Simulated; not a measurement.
# Calculated records

**Ca3TlP: relaxing a made-up structure**

It takes space group Pm-3m (No. 221, cubic). Conventional cell: a = 5.473 Å, b = 5.473 Å, c = 5.473 Å, α = 90.00°, β = 90.00°, γ = 90.00°. Nearest to Tl lie 12 Ca at 3.87 Å. Nearest to Ca lie 2 P at 2.74 Å and 4 Tl at 3.87 Å and 8 Ca at 3.87 Å. P has 6 Ca at 2.74 Å nearest. Farther neighbours are not listed.

| Item | Value |
| --- | --- |
| method | DFT, r2SCAN, plane-wave PAW, default files, scalar-relativistic, no spin, cell and ions relaxed at zero pressure (and 1 further level or step) |
| program | unnamed code |
| settings of one run | cutoff 500 eV, 5×5×5 k-mesh, Fermi-Dirac occupations, smearing width 0.05 eV |
| cost | 2 runs, 16 s in all on 4 threads of Arm Neoverse V2, shared host (the runs of this entry) |
| notes | Bands cross the Fermi level, so it is a metal or semimetal at this level. Spin-orbit coupling is left out, which can matter for elements this heavy. |
| space group, relaxed | Pm-3m |
| conventional cell | a = 5.473, b = 5.473, c = 5.473 Å; α = 90.0°, β = 90.0°, γ = 90.0° |
| volume per atom | 32.78 Å³ (guess 26.10) |

Ca3TlP relaxes to Pm-3m with a = 5.473, b = 5.473 and c = 5.473 Å. The guessed volume was 20 % too small.

[Hosts, paths, dates, database ids (printed as entryN), source tags and the programs' standing remarks are cut or masked in the printed files.]
